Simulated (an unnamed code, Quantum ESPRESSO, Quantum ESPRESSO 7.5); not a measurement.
# Ba(110), 5 layers, one monolayer of F on top sites: vacuum level and surface dipole

Wanted: work functions and the surface dipole of Ba(110), 5 layers, one monolayer of F on top sites at several levels, with their cost.

Calculated with Quantum ESPRESSO 7.5; plane-wave DFT, PBE, GBRV ultrasoft pseudopotentials (geometry and cross-check by the unnamed code with PAW datasets; geometry under PBE).

### 1. The structure

The cell holds 6 atoms: 5 Ba and 1 F. Its edges and angles: a = 4.347 Å, b = 4.347 Å, c = 33.199 Å, α = 90.0°, β = 90.0°, γ = 70.5°. It derives from Ba. Vacuum lies along c.

This run has no spin polarisation although its electron count is odd. A spin-polarised state was not tried and may lie lower.

### 2. Relaxation with the unnamed code

A relaxation in the unnamed code fixes the structure of this slab for the runs on it.

input.yaml reads:

```yaml
crystal:
  lattice:
    - [3.5496760416, -2.51, 0.0]
    - [3.5496760416, 2.51, 0.0]
    - [0.0, 0.0, 33.1987041662]
  atoms:
    - { symbol: Ba, position: [0.0, 0.0, 0.2500097582] }
    - { symbol: Ba, position: [0.5, 0.5, 0.3569318845] }
    - { symbol: Ba, position: [0.0, 0.0, 0.4638540109] }
    - { symbol: Ba, position: [0.5, 0.5, 0.5707761372] }
    - { symbol: Ba, position: [0.0, 0.0, 0.6776982636] }
    - { symbol: F, position: [0.0, 0.0, 0.7596291723] }
kpoints:
  mp_grid: { grid: [8, 8, 1] }
hamiltonian:
  xc: pbe
scf:
  occupations: { method: fermi_dirac, width: 0.1 }
  convergence: { dr2_threshold: 1.0e-08 }
efield:
  axis: 3
  dipole_correction: true
  ramp_position: 0.97
  ramp_width: 0.04
relax:
  f_tol: 0.01
  constraints: [{ sites: [0, 1, 2] }]
output:
  write_potential: true
  write_density: true
  volumetric_format: npy
```

Command:

```
> dft run input.yaml --threads 4 --pin off --max-ram 8192MiB --backend cpu --events-out ev --progress --plain --runs-dir out
```

Numbers of over 12 decimals in the logs are rounded to 6 here.

The program printed:

```text
Engine: dft, aarch64-unknown-linux-gnu
Pseudopotentials: kind: paw
Pseudopotential: Ba, paw, valence charge 10, recommended cutoff 420 eV (normal), Ba.paw
Pseudopotential: F, paw, valence charge 7, recommended cutoff 420 eV (normal), F.paw
Functional definition: PBE
  parameter kappa = 0.804
  parameter beta = 0.066725
  exchange = pbe_x(kappa = kappa, mu = beta*pi^2/3)
  correlation = pbe_c(beta = beta)
Crystal: 6 atoms, lattice volume = 591.580 Å³
Basis set: ecut = 420 eV, 11577 PW (Γ), exchange–correlation on 60×60×450 points (8 copies of the dense FFT grid, shifted against one another)
Bands: 35, of which v1, the nominal top of the filled ones, is band 29 counted from 1 (28 counted from 0)
Symmetry: 4 space group operations
Space group: Cmm2 (ITA 35), of the structure as read, at distance tolerance 8.4e-5 Å
k-points: 21 of 64
Non-local potential: Ba, projectors of the file, l = 0: 3, l = 1: 2, l = 2: 2, l = 3: 2
Non-local potential: F, projectors of the file, l = 0: 2, l = 1: 2, l = 2: 1
PAW form: soft (Blöchl's): semilocal exchange-correlation on the pseudo side does not see the compensation charge
PAW one-centre angular grid: Ba, 194 points (default); XC on 64 Gauss nodes
PAW one-centre angular grid: F, 110 points (default); XC on 64 Gauss nodes
Initial density: superposition of atomic densities (neutral atoms: chi_scale 0, normalization atom), corrected by the library's trained network
Initial wavefunctions: pseudopotential atomic-orbital guess
Functional: x = pbe(κ = 0.804, μ = 0.219515), c = pbe(β = 0.066725)
SCF iter   1: F=—  HF=-30556.761394 eV  |F-HF|=—  |Δ(HF+E_count)|=         —  Δρ=9.94e-2  dr2=2.68e2  ethr=1.77e-3  p=-0.748 e·Å  D=-2.29e-1 V/Å  ΔV_dip=7.59 eV  dr2_dipole=1.77e2  V_vac-E_F(+/−)=9.82/2.22 eV  ⟨swp⟩=17.7  Hψ=13041  notcnv=0
efield: sawtooth ramp at fractional position 0.9700 (set: `efield.ramp_position`, or a place that a band, a saddle search or an elastic batch's reference lends), width 0.0400; the density the first Hamiltonian is built on has a dipole p = -0.748 e·Å; the dipole correction subtracts the counter field D = -2.29e-1 V/Å, which shifts the + side's vacuum level by +7.59 eV against the − side's; the planar-averaged density in the ramp window peaks in size at 2.5e-5 e/Å³
automatic band count: the SCF goes on with 41 bands, as 35 were too few: the levels above may hold too much charge
preconditioner: auto → LDOS  [metal: Δε(μ)=0.012 eV  Ē_g=1.630 eV  σ=0.100 eV  W_gap=0.03  n_scr=72 (ndim 8)  ℏωp=5.9 eV  f_vac=0.406  D(μ)=18.59/eV (n_scr^D=134)  β→1.0]
SCF iter   2: F=—  HF=-30555.259133 eV  |F-HF|=—  |Δ(HF+E_count)|=    1.50e0  Δρ=3.50e-2  dr2=1.25e1  ethr=1.77e-3  p=-0.738 e·Å  D=-2.26e-1 V/Å  ΔV_dip=7.49 eV  dr2_dipole=8.50e0  V_vac-E_F(+/−)=9.85/2.35 eV  ⟨swp⟩=3.3  Hψ=1864  notcnv=0
SCF iter   3: F=—  HF=-30555.615236 eV  |F-HF|=—  |Δ(HF+E_count)|=   3.56e-1  Δρ=4.12e-2  dr2=4.27e1  ethr=1.77e-3  p=-0.734 e·Å  D=-2.25e-1 V/Å  ΔV_dip=7.46 eV  dr2_dipole=2.88e1  V_vac-E_F(+/−)=9.72/2.26 eV  ⟨swp⟩=2.2  Hψ=1622  notcnv=0  recentre
SCF iter   4: F=—  HF=-30555.299224 eV  |F-HF|=—  |Δ(HF+E_count)|=   3.16e-1  Δρ=1.18e-2  dr2=2.66e0  ethr=1.77e-3  p=-0.731 e·Å  D=-2.24e-1 V/Å  ΔV_dip=7.42 eV  dr2_dipole=2.27e0  V_vac-E_F(+/−)=9.72/2.30 eV  ⟨swp⟩=2.0  Hψ=1016  notcnv=0
SCF iter   5: F=—  HF=-30555.405572 eV  |F-HF|=—  |Δ(HF+E_count)|=   1.06e-1  Δρ=6.36e-3  dr2=1.15e0  ethr=1.77e-3  p=-0.728 e·Å  D=-2.23e-1 V/Å  ΔV_dip=7.39 eV  dr2_dipole=9.95e-1  V_vac-E_F(+/−)=9.70/2.31 eV  ⟨swp⟩=2.0  Hψ=1006  notcnv=0
SCF iter   6: F=—  HF=-30555.412624 eV  |F-HF|=—  |Δ(HF+E_count)|=   7.05e-3  Δρ=2.34e-3  dr2=1.45e-1  ethr=1.77e-3  p=-0.728 e·Å  D=-2.23e-1 V/Å  ΔV_dip=7.39 eV  dr2_dipole=1.13e-1  V_vac-E_F(+/−)=9.74/2.35 eV  ⟨swp⟩=2.0  Hψ=918  notcnv=0
SCF iter   7: F=—  HF=-30555.412990 eV  |F-HF|=—  |Δ(HF+E_count)|=   3.66e-4  Δρ=1.12e-3  dr2=2.67e-2  ethr=2.54e-4  p=-0.723 e·Å  D=-2.21e-1 V/Å  ΔV_dip=7.34 eV  dr2_dipole=1.81e-2  V_vac-E_F(+/−)=9.73/2.39 eV  ⟨swp⟩=1.1  Hψ=887  notcnv=0
SCF iter   8: F=—  HF=-30555.412723 eV  |F-HF|=—  |Δ(HF+E_count)|=   2.67e-4  Δρ=3.27e-4  dr2=1.91e-3  ethr=4.68e-5  p=-0.721 e·Å  D=-2.20e-1 V/Å  ΔV_dip=7.32 eV  dr2_dipole=1.59e-3  V_vac-E_F(+/−)=9.74/2.42 eV  ⟨swp⟩=1.1  Hψ=891  notcnv=0
SCF iter   9: F=—  HF=-30555.412746 eV  |F-HF|=—  |Δ(HF+E_count)|=   2.35e-5  Δρ=2.30e-4  dr2=8.86e-4  ethr=3.35e-6  p=-0.719 e·Å  D=-2.20e-1 V/Å  ΔV_dip=7.30 eV  dr2_dipole=6.04e-4  V_vac-E_F(+/−)=9.73/2.43 eV  ⟨swp⟩=2.0  Hψ=1008  notcnv=0
SCF iter  10: F=—  HF=-30555.412733 eV  |F-HF|=—  |Δ(HF+E_count)|=   1.31e-5  Δρ=6.67e-5  dr2=8.74e-5  ethr=1.55e-6  p=-0.718 e·Å  D=-2.20e-1 V/Å  ΔV_dip=7.29 eV  dr2_dipole=6.28e-5  V_vac-E_F(+/−)=9.73/2.43 eV  ⟨swp⟩=1.6  Hψ=906  notcnv=0
SCF iter  11: F=—  HF=-30555.412773 eV  |F-HF|=—  |Δ(HF+E_count)|=   4.00e-5  Δρ=1.88e-5  dr2=5.36e-6  ethr=1.53e-7  p=-0.718 e·Å  D=-2.20e-1 V/Å  ΔV_dip=7.29 eV  dr2_dipole=3.29e-6  V_vac-E_F(+/−)=9.73/2.44 eV  ⟨swp⟩=2.0  Hψ=1277  notcnv=0
SCF iter  12: F=—  HF=-30555.412657 eV  |F-HF|=—  |Δ(HF+E_count)|=   1.16e-4  Δρ=2.10e-6  dr2=1.15e-7  ethr=9.40e-9  p=-0.718 e·Å  D=-2.20e-1 V/Å  ΔV_dip=7.29 eV  dr2_dipole=7.19e-8  V_vac-E_F(+/−)=9.73/2.44 eV  ⟨swp⟩=2.1  Hψ=1079  notcnv=0
SCF iter  13: F=—  HF=-30555.412657 eV  |F-HF|=—  |Δ(HF+E_count)|=   2.23e-7  Δρ=1.03e-6  dr2=2.22e-8  ethr=2.01e-10  p=-0.718 e·Å  D=-2.20e-1 V/Å  ΔV_dip=7.29 eV  dr2_dipole=1.70e-8  V_vac-E_F(+/−)=9.73/2.44 eV  ⟨swp⟩=3.1  Hψ=1564  notcnv=0
SCF iter  14: F=-30555.412657 eV  HF=-30555.412657 eV  |F-HF|=2.33e-10  |Δ(HF+E_count)|=   1.64e-8  Δρ=4.12e-7  dr2=6.01e-9  ethr=1.75e-11  p=-0.718 e·Å  D=-2.20e-1 V/Å  ΔV_dip=7.29 eV  dr2_dipole=5.53e-9  V_vac-E_F(+/−)=9.73/2.44 eV  ⟨swp⟩=11.9  Hψ=6125  notcnv=0
SCF 1 converged in 14 iterations: F = -30555.412657 eV  dr2 = 6.01e-9
  greatest PAW one-centre occupation: 0.959 electrons in one spin orbital (limit 2), on the Ba atom at site 0 (counted from 0), in its partial waves of l = 0
relax step   1: F+E_penalty+E_count = -30555.41265713 eV  Δ(F+E_penalty+E_count) = +0.000e0 eV  max|allowed force component| = 3.178e0 eV/Å  Δτ_max = 0.0000 Å  (14 SCF iters, accepted)
Bands: 41, of which v1, the nominal top of the filled ones, is band 29 counted from 1 (28 counted from 0)
Initial density: handed on by an earlier stage of this run
Initial wavefunctions: those handed on with the density
iter 1 solved again at ethr=1.14e-3 eV; its pass at ethr=3.10e-3 eV (dr2=6.49e-1 eV) is discarded
[...]
SCF iter   6: F=—  HF=-30556.683663 eV  |F-HF|=—  |Δ(HF+E_count)|=   2.67e-5  Δρ=1.38e-5  dr2=1.76e-6  ethr=4.48e-8  p=-0.564 e·Å  D=-1.72e-1 V/Å  ΔV_dip=5.72 eV  dr2_dipole=5.77e-9  V_vac-E_F(+/−)=8.16/2.44 eV  ⟨swp⟩=2.0  Hψ=1110  notcnv=0
SCF iter   7: F=—  HF=-30556.683554 eV  |F-HF|=—  |Δ(HF+E_count)|=   1.09e-4  Δρ=3.11e-6  dr2=1.17e-7  ethr=3.09e-9  p=-0.564 e·Å  D=-1.72e-1 V/Å  ΔV_dip=5.72 eV  dr2_dipole=1.63e-11  V_vac-E_F(+/−)=8.16/2.44 eV  ⟨swp⟩=2.7  Hψ=1339  notcnv=0
SCF iter   8: F=-30556.683554 eV  HF=-30556.683554 eV  |F-HF|=3.38e-10  |Δ(HF+E_count)|=   2.88e-8  Δρ=6.27e-7  dr2=4.39e-9  ethr=1.75e-11  p=-0.564 e·Å  D=-1.72e-1 V/Å  ΔV_dip=5.72 eV  dr2_dipole=6.14e-10  V_vac-E_F(+/−)=8.16/2.44 eV  ⟨swp⟩=11.2  Hψ=6610  notcnv=0
SCF 3 converged in 8 iterations: F = -30556.683554 eV  dr2 = 4.39e-9
relax step   3: F+E_penalty+E_count = -30556.68355444 eV  Δ(F+E_penalty+E_count) = -7.324e-2 eV  max|allowed force component| = 2.345e0 eV/Å  Δτ_max = 0.1103 Å  (8 SCF iters, accepted)
[...]
relax step   4: F+E_penalty+E_count = -30556.60694409 eV  Δ(F+E_penalty+E_count) = +7.661e-2 eV  max|allowed force component| = 4.326e0 eV/Å  Δτ_max = 0.1985 Å  (10 SCF iters, rejected (line search))
[...]
relax step   5: F+E_penalty+E_count = -30556.94280535 eV  Δ(F+E_penalty+E_count) = -2.593e-1 eV  max|allowed force component| = 1.091e-1 eV/Å  Δτ_max = 0.0968 Å  (9 SCF iters, accepted)
SCF iter   1: F=—  HF=-30556.950380 eV  |F-HF|=—  |Δ(HF+E_count)|=         —  Δρ=7.85e-4  dr2=9.99e-2  ethr=1.37e-3  p=-0.429 e·Å  D=-1.31e-1 V/Å  ΔV_dip=4.35 eV  dr2_dipole=1.39e-2  V_vac-E_F(+/−)=6.79/2.44 eV  ⟨swp⟩=4.1  Hψ=2351  notcnv=0
efield: sawtooth ramp at fractional position 0.9700 (set: `efield.ramp_position`, or a place that a band, a saddle search or an elastic batch's reference lends), width 0.0400; the density the first Hamiltonian is built on has a dipole p = -0.429 e·Å; the dipole correction subtracts the counter field D = -1.31e-1 V/Å, which shifts the + side's vacuum level by +4.35 eV against the − side's; the planar-averaged density in the ramp window peaks in size at 2.0e-6 e/Å³
preconditioner: auto → LDOS  [metal: Δε(μ)=0.093 eV  Ē_g=3.069 eV  σ=0.100 eV  W_gap=0.23  n_scr=72 (ndim 8)  ℏωp=5.9 eV  f_vac=0.405  D(μ)=7.16/eV (n_scr^D=14)  β→1.0]
SCF iter   2: F=—  HF=-30556.947119 eV  |F-HF|=—  |Δ(HF+E_count)|=   3.26e-3  Δρ=6.30e-4  dr2=8.45e-3  ethr=1.75e-4  p=-0.423 e·Å  D=-1.29e-1 V/Å  ΔV_dip=4.30 eV  dr2_dipole=2.60e-3  V_vac-E_F(+/−)=6.73/2.44 eV  ⟨swp⟩=1.0  Hψ=1030  notcnv=0
SCF iter   3: F=—  HF=-30556.947373 eV  |F-HF|=—  |Δ(HF+E_count)|=   2.53e-4  Δρ=8.48e-4  dr2=3.37e-3  ethr=1.48e-5  p=-0.428 e·Å  D=-1.31e-1 V/Å  ΔV_dip=4.34 eV  dr2_dipole=8.74e-8  V_vac-E_F(+/−)=6.78/2.44 eV  ⟨swp⟩=2.0  Hψ=1266  notcnv=0
SCF iter   4: F=—  HF=-30556.946658 eV  |F-HF|=—  |Δ(HF+E_count)|=   7.15e-4  Δρ=1.57e-4  dr2=1.57e-4  ethr=5.91e-6  p=-0.426 e·Å  D=-1.30e-1 V/Å  ΔV_dip=4.32 eV  dr2_dipole=3.81e-5  V_vac-E_F(+/−)=6.76/2.44 eV  ⟨swp⟩=2.0  Hψ=1265  notcnv=0
SCF iter   5: F=—  HF=-30556.946639 eV  |F-HF|=—  |Δ(HF+E_count)|=   1.90e-5  Δρ=3.45e-5  dr2=1.32e-5  ethr=2.76e-7  p=-0.426 e·Å  D=-1.30e-1 V/Å  ΔV_dip=4.33 eV  dr2_dipole=2.48e-6  V_vac-E_F(+/−)=6.76/2.44 eV  ⟨swp⟩=2.0  Hψ=1382  notcnv=0
SCF iter   6: F=—  HF=-30556.946748 eV  |F-HF|=—  |Δ(HF+E_count)|=   1.09e-4  Δρ=8.13e-6  dr2=7.26e-7  ethr=2.32e-8  p=-0.426 e·Å  D=-1.30e-1 V/Å  ΔV_dip=4.33 eV  dr2_dipole=7.39e-11  V_vac-E_F(+/−)=6.76/2.44 eV  ⟨swp⟩=2.0  Hψ=1010  notcnv=0
SCF iter   7: F=—  HF=-30556.946634 eV  |F-HF|=—  |Δ(HF+E_count)|=   1.14e-4  Δρ=2.15e-6  dr2=6.69e-8  ethr=1.27e-9  p=-0.426 e·Å  D=-1.30e-1 V/Å  ΔV_dip=4.33 eV  dr2_dipole=2.76e-11  V_vac-E_F(+/−)=6.76/2.44 eV  ⟨swp⟩=2.8  Hψ=1457  notcnv=0
SCF iter   8: F=-30556.946634 eV  HF=-30556.946634 eV  |F-HF|=2.55e-11  |Δ(HF+E_count)|=   1.11e-8  Δρ=8.05e-7  dr2=4.48e-9  ethr=1.75e-11  p=-0.426 e·Å  D=-1.30e-1 V/Å  ΔV_dip=4.33 eV  dr2_dipole=1.15e-9  V_vac-E_F(+/−)=6.76/2.44 eV  ⟨swp⟩=10.6  Hψ=6099  notcnv=0
SCF 6 converged in 8 iterations: F = -30556.946634 eV  dr2 = 4.48e-9
relax step   6: F+E_penalty+E_count = -30556.94663388 eV  Δ(F+E_penalty+E_count) = -3.829e-3 eV  max|allowed force component| = 3.199e-3 eV/Å  Δτ_max = 0.0690 Å  (8 SCF iters, accepted)
NSCF: frozen V_eff on 21 k-points
the band table was solved once a step of the walk had ended and its energy, with any forces and stress, was formed, with the checks that follow a solve (4922 applications of the Hamiltonian). They found nothing against the state; the energy, forces and stress were not computed again (output.eigenvalues in the input reference)
WARN: The output density's exchange-correlation potential varies sharply where the density is thin. Do not read a vacuum level from v_tot or v_xc, or from such a field of the output density. On a cell that repeats whose density bears no net charge and no dipole along the vacuum's axis use v_es (v_loc + v_h of the components); under efield.dipole_correction with no amplitude use v_es + v_field, which holds any externa [...]
SCF converged after 8 iterations
Free energy (F): -30556.946634 eV
Harris-Foulkes:  -30556.946634 eV  (|F-HF|=2.55e-11)
Internal energy: -30556.707015 eV  (E = F + TS)
E sigma→0 (E₀):  -30556.826824 eV
Entropy (-TS):   -0.239619 eV (-39.937 meV/atom)
Fermi energy:    1.080347 eV
Dipole field:    D = -0.130377 V/Å  (p = -0.426239 e·Å, saw-weighted, corrected)
Work function:   Φ+ = 6.7638 eV   Φ− = 2.4354 eV
Levels:          The Fermi level and band energies are counted from a zero that moves with the ramp; work functions are not
--- Per-component energies (eV) ---
  E_band       = -718.584796
  E_kinetic    = 1039.809616
  E_local      = -17709.449136  (includes V_loc(G=0)·N_el)
  E_nonlocal   = 359.234503
  E_hartree    = 8302.225415
  E_xc         = -912.710012
  E_vxc        = -770.555057  (∫ρ·V_xc dr)
  E_paw        = -26329.630261  (= ΣΔE_a)
  E_vpaw       = -244.737055  (= ΣTr[D̂ρ^β])
  E_aug_tail   = 0.002042  (compensation charges beyond the density's cutoff)
  E_efield     = 0.027786  (sawtooth field / dipole correction)
  E_vefield    = 2.660629  (∫n·V_field dr)
  E_ewald      = 4693.783031
  E_smearing   = -0.239619  (= −TS)
  E_closure    = 0.000000  (closes the sum)
  Σ components = -30556.946634   (vs F -30556.946634, Δ=0.00e0)
--- Forces (eV/Å), atoms counted from 1 ---
  atom   1  Ba     0.00000000     0.00000000     0.05740354
  atom   2  Ba     0.00000000     0.00000000    -0.06729718
  atom   3  Ba     0.00000000     0.00000000     0.00404011
  atom   4  Ba     0.00000000     0.00000000     0.00319913
  atom   5  Ba     0.00000000     0.00000000     0.00236529
  atom   6  F      0.00000000     0.00000000     0.00031835
  max |Σ_I F_I| component: 2.92e-5 eV/Å
--- Band table (eV; the first three rows and the last of 21) ---
  k-point 0: bands = [... 25 lower, -1.1213, -0.5864, -0.0701, 0.2449, 1.5090, 1.7968, 1.9618, 2.1248, ... 8 higher]
  k-point 1: bands = [... 25 lower, -0.9249, -0.3972, 0.1285, 0.4587, 1.5405, 1.7844, 1.9012, 2.0177, ... 8 higher]
  k-point 2: bands = [... 25 lower, -0.4297, 0.0356, 0.5520, 0.9528, 1.5115, 1.6743, 1.7162, 1.8947, ... 8 higher]
  k-point 20: bands = [... 25 lower, 0.5864, 0.6479, 0.6610, 0.7767, 0.9732, 1.1739, 1.4672, 1.9275, ... 8 higher]
--- Relaxed structure (6 steps of the walk, 5 accepted, 0 SCFs on fresh bases) ---
  F+E_penalty+E_count = -30556.94663388 eV   max|allowed force component| = 3.199e-3 eV/Å
  atoms:
    - { symbol: Ba, position: [0.0, 0.0, 0.2500097582] }
    - { symbol: Ba, position: [0.5, 0.5, 0.356932] }
    - { symbol: Ba, position: [0.0, 0.0, 0.463854] }
    - { symbol: Ba, position: [0.5, 0.5, 0.570015] }
    - { symbol: Ba, position: [0.0, 0.0, 0.686948] }
    - { symbol: F, position: [0.0, 0.0, 0.750609] }
```

It took 77 s on 4 threads of Arm Neoverse V2, shared host; peak memory 1.1 GiB; 4.8 min of CPU time.

Step by step:

| step | energy less that of the first step (eV) | largest force component (eV/Å) |
| --- | --- | --- |
| 1 | 0.0000 | 3.1781 |
| 2 | -1.1977 | 2.6189 |
| 3 | -1.2709 | 2.3454 |
| 4 | -1.1943 | 4.3260 |
| 5 | -1.5301 | 0.1091 |
| 6 | -1.5340 | 0.0032 |

Relaxation step 4 was tried and not accepted.

Forces are held to the 4 operations that the run works with; a distortion that breaks them can't arise in this run.

The atoms that moved most (Å):

| atom | dx | dy | dz | length |
| --- | --- | --- | --- | --- |
| Ba5 | 0.000 | 0.000 | 0.307 | 0.307 |
| F6 | 0.000 | 0.000 | -0.299 | 0.299 |
| Ba4 | 0.000 | 0.000 | -0.025 | 0.025 |

Final coordinates:

```xyz
6
Lattice="3.5497 -2.5100 0.0000 3.5497 2.5100 0.0000 0.0000 0.0000 33.1987" Properties=species:S:1:pos:R:3
Ba    0.0000    0.0000    8.3000
Ba    3.5497    0.0000   11.8497
Ba    0.0000    0.0000   15.3994
Ba    3.5497    0.0000   18.9238
Ba    0.0000    0.0000   22.8058
F     0.0000    0.0000   24.9193
```

The relaxation lowers the energy by 256 meV an atom. Held were the atoms numbered 1, 2 and 3; the forces quoted are those on the free ones.

Numbers from this step:

```
free energy                     : -30556.9466 eV
energy at zero smearing         : -30556.8268 eV
smearing term TS                : 0.2396 eV
Fermi energy                    : 1.080 eV
symmetry operations             : 4
work function of the upper face : 6.764 eV
work function of the lower face : 2.435 eV
dipole along the normal         : -0.4262 e·Å
```

(Part 1 of 6 ends here.)

[Logs are printed without paths, hosts, clocks, repeated set-up lines and the standing remarks that a program may print on its own settings, such as how far it seeks lower states.]

[Hosts, paths, dates, database ids (printed as entryN), source tags and the programs' standing remarks are cut or masked in the printed files.]

[Maps of the electrostatic potential energy from the unnamed code leave out the sawtooth potential of an applied field or a dipole correction, so their vacuum need not be flat; planar profiles and work functions include it.]
